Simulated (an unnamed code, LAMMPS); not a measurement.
# Hybrid functionals on glassy 29TiO2-71Al2O3 (mol %) (137 atoms), part 3 of 3

Wanted: a ladder of functionals for glassy 29TiO2-71Al2O3 (mol %) (137 atoms) at one geometry.

unnamed code; Kohn-Sham DFT, PBE, PAW (set soft_2), plane waves.

The cell: 9 Ti, 44 Al and 84 O. The quench rate of 300 K/ps is orders of magnitude faster than experiment. The network of bonds at the start is that of the classical potential that made the cell. Sampling is at Γ alone, for a cell whose shortest periodic width is 12 Å.

So far. Step 6 (Functional LDA): Forces differ from the reference by 123 meV/Å r.m.s., 13 % of their size; the pressure by -9.5 GPa and the gap by -0.064 eV. Step 7 (Functional PBE0): Forces differ from the reference by 126 meV/Å r.m.s., 14 % of their size; the pressure by -5.9 GPa and the gap by +2.5 eV. It took 9.8 min and 25 cycles; the reference's time can't be set against it, since the two runs asked for unlike analyses.

### 8. Functional PBEsol

PBEsol restores the gradient expansion of exchange for slowly varying densities and usually gives shorter bonds in solids than PBE.

This step: Kohn-Sham DFT, PBEsol, PAW (set soft_2), plane waves (unnamed code).

input.yaml

```yaml
crystal:
  lattice:
    - [11.5133, 0.0, 0.0]
    - [0.0, 11.5133, 0.0]
    - [0.0, 0.0, 11.5133]
  atoms:
    [... the 137 atom lines of step 3 ...]
kpoints:
  mp_grid: { grid: [1, 1, 1] }
hamiltonian:
  xc: pbesol
scf:
  occupations: { method: gaussian, width: 0.025 }
output:
  forces: true
  stress: true
  populations: true
  dos:
    method: { smearing: { sigma: 0.08 } }
    de: 0.1
    projected: { site_lists: { Al: [Al], O: [O], Ti: [Ti] } }
  eigenvalues: true
```

Command:

```console
$ dft run input.yaml --threads 4 --pin off --max-ram 8192MiB --backend cpu --events-out ev --progress --plain --runs-dir out
```

Numbers of over 12 decimals in the logs are rounded to 6 here.

Log:

```text
[...]
Crystal: 137 atoms, lattice volume = 1526.158 Å³
Basis set: ecut = 420 eV, 29855 PW (Γ), exchange–correlation on 160×160×160 points (8 copies of the dense FFT grid, shifted against one another)
Bands: 509, of which v1, the nominal top of the filled ones, is band 372 counted from 1 (371 counted from 0)
Symmetry: 1 space group operations
[...]
k-points: 1
[...]
SCF iter   1: F=—  HF=-92629.725788 eV  |F-HF|=—  |Δ(HF+E_count)|=         —  Δρ=1.38e-2  dr2=2.49e0  ethr=1.77e-3  ⟨swp⟩=6.0  Hψ=2212  notcnv=0  defer=30
[...]
SCF iter  11: F=—  HF=-92629.062992 eV  |F-HF|=—  |Δ(HF+E_count)|=   2.16e-7  Δρ=4.00e-6  dr2=2.78e-7  ethr=1.53e-10  ⟨swp⟩=2.0  Hψ=746  notcnv=0  defer=130
SCF iter  12: F=-92629.062992 eV  HF=-92629.062992 eV  |F-HF|=6.69e-9  |Δ(HF+E_count)|=   1.17e-7  Δρ=1.82e-6  dr2=6.33e-8  ethr=1.34e-11  ⟨swp⟩=13.0  Hψ=2855  notcnv=0
SCF 1 converged in 12 iterations: F = -92629.062992 eV  dr2 = 6.33e-8
[...]
SCF converged after 12 iterations
Free energy (F): -92629.062992 eV
[...]
Internal energy: -92629.062992 eV  (E = F + TS)
E sigma→0 (E₀):  -92629.062992 eV
Fermi energy:    6.821514 eV
[...]
Σ components = -92629.062992   (vs F -92629.062992, Δ=0.00e0)
--- Forces (eV/Å), atoms counted from 1 ---
  atom   1  Ti     1.02265091     0.58871375    -2.20585173
  atom   2  Ti    -0.73757012    -0.95769351    -0.90135750
  atom   3  Ti    -1.20926006     0.41992544     1.80385199
  atom   4  Ti     0.14498474    -0.22257153    -0.68779998
[...]
atom 137  O     -0.71619826     0.80900896     1.54153833
  max |Σ_I F_I| component: 5.64e-5 eV/Å
--- Stress (GPa, compression-positive) ---
        9.374269       2.190447      -0.120221
        2.190448       4.799158      -0.044345
       -0.120216      -0.044342       6.934635
  P = ⅓ Tr σ = 7.0360 GPa (70.360 kbar)
--- Band table (eV) ---
[...]
--- Löwdin populations: 137 sites ---
  site symbol       q [e]
     0     Ti     10.6192
     1     Ti     10.5557
     2     Ti     10.5582
[...]
136      O      6.7036
  spilling = 0.007315 (of n_electrons = 744.000000)
```

It took 28 s on 4 threads of AMD EPYC 7R43, shared host; peak memory 2.3 GiB; 1.8 min of CPU time.

Forces differ from the reference by 59 meV/Å r.m.s., 6.4 % of their size; the pressure by -4.2 GPa.

### 9. All settings compared

Differences are against the plane-wave reference (Kohn-Sham DFT, PBE, PAW (set soft_2), plane waves), whose r.m.s. force component is 0.928 eV/Å. Times are for 4 threads of AMD EPYC 7R43, shared host. The reference's time includes grids, which some other runs skip.

```tsv
run	Δ force, r.m.s. (meV/Å)	share of r.m.s. force (%)	Δ pressure (GPa)	Δ gap (eV)	cycles	time	host memory (GiB)
reference	-	-	-	-	11	29 s	2.4
functional HSE06	125	13.5	-5.78	1.75	23	8.8 min	6.3
functional r2SCAN (500 eV)	82.0	8.84	-5.04	0.380	12	61 s	4.8
functional LDA	123	13.3	-9.46	-0.0641	12	27 s	2.2
functional PBE0	126	13.6	-5.87	2.53	25	9.8 min	6.3
functional PBEsol	58.9	6.35	-4.20	-0.0033	12	28 s	2.3
```

### 10. What the reference run shows

With the settings judged, the reference run is read for its physics.

Neighbours are counted within 2.23 Å (O-Al), 2.64 Å (O-Ti).

Length of the force by element and coordination:

```tsv
element	coordination	atoms	mean length of the force (eV/Å)	spread	least	most
Al	all	44	1.54	0.669	0.197	3.50
Al	4	35	1.62	0.665	0.430	3.50
Al	5	8	1.33	0.480	0.639	2.10
Al	6	1	0.197	0	0.197	0.197
O	all	84	1.37	0.678	0.134	3.21
O	2	25	1.45	0.804	0.134	3.21
O	3	57	1.33	0.619	0.371	2.71
O	4	2	1.68	0.261	1.42	1.94
Ti	all	9	1.77	0.756	0.713	2.98
Ti	4	3	1.39	0.688	0.713	2.34
Ti	5	5	2.19	0.532	1.55	2.98
Ti	6	1	0.766	0	0.766	0.766
```

Löwdin charges by element and coordination (they lack the spilled electrons, 0.039 e an atom on average):

```tsv
element	coordination	atoms	mean charge (e)	spread	least	most
Al	all	44	1.34	0.0314	1.27	1.41
Al	4	35	1.35	0.029	1.30	1.41
Al	5	8	1.32	0.0242	1.29	1.37
Al	6	1	1.27	0	1.27	1.27
O	all	84	-0.793	0.0705	-0.897	-0.592
O	2	25	-0.765	0.0889	-0.897	-0.592
O	3	57	-0.805	0.0578	-0.874	-0.652
O	4	2	-0.811	0.0097	-0.820	-0.801
Ti	all	9	1.43	0.0454	1.35	1.52
Ti	4	3	1.39	0.0315	1.35	1.42
Ti	5	5	1.46	0.0372	1.40	1.52
Ti	6	1	1.43	0	1.43	1.43
```

Density of states as counts of states in windows of 1 eV (from the Fermi level), total and the larger projections:

```tsv
from (eV)	to (eV)	total	O p	Al p	Ti d
-14	-9	0.0	0.0	0.0	0.0
-9	-8	11.6	8.7	0.7	0.1
-8	-7	42.7	32.1	2.9	1.1
-7	-6	58.1	44.6	6.3	2.3
-6	-5	83.1	66.7	7.8	4.5
-5	-4	96.0	81.7	5.6	5.2
-4	-3	93.2	84.3	3.0	3.2
-3	-2	82.2	76.9	1.7	1.7
-2	-1	37.2	35.2	0.7	0.5
-1	1	0.0	0.0	0.0	0.0
1	2	10.7	1.4	0.2	8.6
2	3	40.2	6.0	1.3	29.2
3	4	20.9	3.7	1.5	12.7
4	5	25.8	4.5	4.4	9.3
```

The curve was stored every 0.10 eV, coarse against its broadening of 0.08 eV, so these counts are rough.

Between -26 and -14 eV lie 168 more states.

The stored curve holds about 672 of the 744 electrons; the rest, give or take the few that broadening carries across the Fermi level, lie in deeper levels below its range.

The levels nearest the highest filled one (over half full), pooled over k-points and spins:

```tsv
level less the highest filled one (eV)	occupation
-0.346	2
-0.310	2
-0.289	2
-0.172	2
-0.0573	2
0	2
2.43	0
2.96	0
3.05	0
3.12	0
3.16	0
3.25	0
```

Electrostatic potential energy in the ac plane at fractional y = 0.079, with atoms of Ti and Al and O within 0.2 Å of it. With pseudopotentials it is smooth inside the atoms' cores, unlike the true potential.

Ten even steps from '0' (-31 eV) to '9' (12 eV), each cell a mean:
```
99988999998656556447999999999999
88778999998655557999999999997436
65555789999876678999999899984001
55764689999976789999876668897214
64654789999952589998755546899988
86557899999976678988656755899999
98889999999987667731255557899999
99999999999988778610177788668999
99999988889998889964699998667889
99999864457899999999999999865578
89999730015899999999999998743367
99998720014899999999999999865578
99999863343137888853699999975689
99999988871004666500189999952489
99999999995236555632599998875799
99999999999998766899999875567999
99999999999999888899999754546899
99999876899999998888898755555679
87678500488899987655675466563004
52014512688899986566466688883003
30001688999899985576468999998657
41003799999999987555689999999998
75457899999988887326899999999998
98888999999765564003999999999999
```
Columns run along a (11.5 Å; values clipped at the 3rd and 97th percentile), rows up along c (11.5 Å). Atoms in or near the plane, at fractional coordinates: Ti at (0.07, 0.13), Al at (0.71, 0.77), Al at (0.08, 0.84), Al at (0.58, 0.15), O at (0.36, 0.43), O at (0.60, 0.69), O at (0.94, 0.88), O at (0.93, 0.19), O at (0.60, 0.43).

Valence density in the ac plane at fractional y = 0.079, with atoms of Ti and Al and O within 0.2 Å of it. It is the smooth field of the valence electrons, not physical close to the nuclei.

Ten steps, logarithmic in the rise over the least value, from '_' (0.0 e/Å³) to '@' (9.2 e/Å³), each cell a mean:
```
....::====--::..__..::::::....--++****++--..__________..::----::
--::::------..______..........::::----::..........__..::==**##++
==::..::::::..______..::------::....______............--**%%@@##
==::..........______..--++++++--..________....::......::++####**
::............______..==**##**==::......................::--==--
......::......______..--==++++--::::--====::......::::..........
__........______........::--------==##%%##++::..::--==--::....__
______________....::::......::::--++%%@@%%++--::::==++++==::..__
______________..::::::..______..::--++**++--....::==++++==::..__
________....::==++==::..__________..::::::..____..::--====--::__
______..::--**%%%%##==....__________....__________..::==++++::..
____..::--==**%%@@%%++==--::..__..::::--::..________::--====::..
______..::--==++**++**####++::..::==**##**--..____..--==++++--..
________........::++##@@%%**--::--**%%@@##==::____..--**##**==::
________________..--**####++--::--++####**--..____..--++**++--..
__________________..::----::::..::::------..........::----::..__
__________..::::............::::::............::::......::::....
::..__..::==++++==::..__..::------::......--======::..::==++++--
--::::::--**%%%%**--......::------::....::==****++--::==**%%%%**
++##%%##++++####++--........::::::......::==++++==::::==##%%%%##
**@@@@@@##======--::..______....::........::----::....::==****++
==%%@@%%**::....................--====--::....__________..::::::
..--====--....____..::::::::::--++####++--..____________________
__..::----::..____..::----::::--**%%%%##==..____________________
```
Columns run along a (11.5 Å), rows up along c (11.5 Å). Atoms in or near the plane, at fractional coordinates: Ti at (0.07, 0.13), Al at (0.71, 0.77), Al at (0.08, 0.84), Al at (0.58, 0.15), O at (0.36, 0.43), O at (0.60, 0.69), O at (0.94, 0.88), O at (0.93, 0.19), O at (0.60, 0.43).

Mean Löwdin charges: Al +1.34, O -0.79, Ti +1.43 e (they miss 0.71 % of the electrons, so they add up to more than the cell's charge). The largest share in the top eV of filled states is O p (96 % of the projected weight), and in the lowest eV of empty states Ti d (80 % of the projected weight).

### 11. Distances and neighbours

Bonds and neighbours are counted at the geometry of the runs.

Density 3.22 g/cm³, 11.14 Å³ an atom.

Pair distribution functions g(r), in bins of 0.2 Å:

```tsv
r (Å)	total	O-O	O-Al	O-Ti	Al-Al	Al-Ti	Ti-Ti
1.60	0.66	0.00	1.66	0.00	0.00	0.00	0.00
1.80	3.41	0.00	7.24	6.88	0.00	0.00	0.00
2.00	0.50	0.00	0.71	2.74	0.00	0.00	0.00
2.20	0.01	0.00	0.00	0.18	0.00	0.00	0.00
2.40	0.21	0.41	0.14	0.00	0.00	0.00	0.00
2.60	0.88	1.98	0.12	0.24	0.73	0.00	0.00
2.80	1.49	3.21	0.27	0.10	1.58	0.19	0.00
3.00	1.46	2.29	0.56	0.17	2.71	2.00	0.00
3.20	1.06	0.93	0.83	0.46	2.12	3.01	0.00
3.40	1.03	0.61	1.10	1.09	1.42	2.79	2.59
3.60	0.92	0.57	1.30	0.87	0.72	1.06	1.18
3.80	0.90	0.59	1.24	1.46	0.48	0.52	0.00
4.00	0.89	0.50	1.32	1.25	0.58	0.47	0.91
4.20	1.04	0.54	1.50	1.54	0.82	0.78	0.00
4.40	1.12	0.80	1.35	1.88	0.84	0.96	1.58
4.60	1.08	1.12	1.10	1.11	0.89	0.66	2.10
4.80	0.98	1.16	0.86	0.87	0.93	1.00	0.67
5.00	0.93	1.36	0.52	0.60	1.08	1.10	1.18
5.20	1.01	1.49	0.63	0.56	1.16	0.97	0.56
5.40	1.04	1.27	0.73	1.07	1.11	1.64	1.02
5.60	0.91	1.02	0.85	0.57	0.94	0.88	1.93
```

Bonds by pair of elements; cutoffs follow the first minimum of g(r), held within bounds set by covalent radii, and pairs that aren't listed don't count as bonded:

```tsv
pair A-B	cutoff (Å)	bonds	mean length (Å)	spread (Å)	shortest (Å)	B about A	A about B
O-Al	2.23	186	1.79	0.089	1.62	2.21	4.23
O-Ti	2.64	43	1.88	0.132	1.72	0.512	4.78
```

How many atoms have how many bonded neighbours:

```tsv
element	mean	2	3	4	5	6
Al	4.23	0	0	35	8	1
O	2.73	25	57	2	0	0
Ti	4.78	0	0	3	5	1
```

Oxygen atoms by the number of network formers (Si, P, Ge, B, Al, As, Ga) bound to them:

```tsv
network formers bound to O	O atoms	per cent
0	1	1.2
1	17	20.2
2	30	35.7
3	35	41.7
4	1	1.2
```

Network units: each former by its oxygen neighbours and how many of them bridge to another former:

```tsv
former	O neighbours	bridging O	atoms
Al	4	2	2
Al	4	3	12
Al	4	4	21
Al	5	4	1
Al	5	5	7
Al	6	6	1
```

Rings of the network by King's shortest-path rule, up to 12 atoms, one path for each pair of neighbours; H, halogens, alkali and alkaline-earth atoms are left out, and the last column divides by all other atoms, bonded or not:

```tsv
ring size (atoms)	rings	per network atom
4	19	0.139
6	51	0.372
8	89	0.65
10	57	0.416
12	5	0.036
```

First main peaks of g(r), for some of the pairs, lie near 2.8 Å (O-O), 1.8 Å (O-Al), 1.8 Å (O-Ti), 3.0 Å (Al-Al) and 3.2 Å (Al-Ti). By these cutoffs 80 % of Al atoms have 4, 68 % of O atoms have 3 and 56 % of Ti atoms have 5 bonded neighbours. Counting bonds to Al alone, not to Ti, 36 % of the oxygens join two of these atoms and 20 % one; 42 % join three; 1 % join four; 1 % join none. The commonest Al unit has 4 oxygens, 4 of them shared with other formers (21 of 44 atoms). Rings of 8 atoms are the most common (40 % of those counted); sizes run from 4 to 12, where the search stops.

The surroundings of Al42, which has 5 bonded neighbours where the commonest count for Al is 4, nearest first, numbered as they follow in the input and with coordinates relative to it.

```tsv
atom	x	y	z	distance (Å)	bonds	Löwdin charge (e)	Fx	Fy	Fz (eV/Å)
Al42	0.00	0.00	0.00	0.00	5	1.30	-0.76	-1.61	-0.49
O104	1.18	1.23	0.33	1.73	3	-0.86	0.56	0.81	-0.56
O54	0.05	0.19	-1.78	1.79	3	-0.78	-0.54	0.05	0.50
O66	-1.83	-0.21	0.01	1.84	3	-0.75	0.25	2.24	0.79
O113	-0.03	-0.14	1.88	1.88	3	-0.85	-1.10	-1.55	-0.60
O65	1.01	-1.60	0.14	1.89	3	-0.84	-0.68	0.38	1.20
Al48	1.42	0.77	2.03	2.59	4	1.39	1.06	0.84	0.34
Al41	1.71	-1.99	-1.37	2.96	4	1.31	-0.95	-1.53	-0.76
Al35	0.31	-2.45	1.67	2.98	5	1.29	0.11	-0.54	-0.33
Ti4	-2.30	-1.97	-0.58	3.08	6	1.43	0.14	-0.19	-0.73
```

The column of bonds counts only the pairs O-Al within 2.23 Å, O-Ti within 2.64 Å; other neighbours, such as metal atoms beside each other in a compound, aren't counted, and periodic images can show an atom twice.

### 12. What came out

| Item | Value |
| --- | --- |
| free energy per atom | -686.0090 eV/atom |
| pressure | 11.24 GPa |
| r.m.s. force component | 0.9276 eV/Å |
| gap (highest filled to lowest empty level) | 2.434 eV |
| wall time of the 6 DFT runs | 21 min |

**Reading.** In order of size, the gap is 2.37 eV (LDA), 2.43 eV (PBEsol), 2.43 eV (PBE), 2.81 eV (r2SCAN), 4.18 eV (HSE06) and 4.97 eV (PBE0). Among the changes of functional, dispersion, potentials or spin set against this reference, functional PBE0 moves the forces most, by 126 meV/Å r.m.s. (14 %). The gap changes by +1.75 eV with HSE06.

The highest filled and lowest empty levels differ by 2.43 eV (at Γ alone); a semilocal functional tends to put such gaps too low. In a disordered cell it changes from sample to sample, and tail or defect levels can set it. With the cutoffs above, 80 % of Al atoms have 4, 68 % of O atoms have 3 and 56 % of Ti atoms have 5 bonded neighbours.

**Limits.** The force components of 0.93 eV/Å r.m.s. come partly from thermal motion and partly from the difference between the classical potential and DFT. The stress is far from hydrostatic: its diagonal is 13.6, 8.9, 11.2 GPa, compression counted positive. The classical run held zero pressure, yet DFT finds 11 GPa in this frame, which points to a density or bond lengths far off those of this functional.

[Logs are printed without paths, hosts, clocks, repeated set-up lines and the standing remarks that a program may print on its own settings, such as how far it seeks lower states.]

[Hosts, paths, dates, database ids (printed as entryN), source tags and the programs' standing remarks are cut or masked in the printed files.]
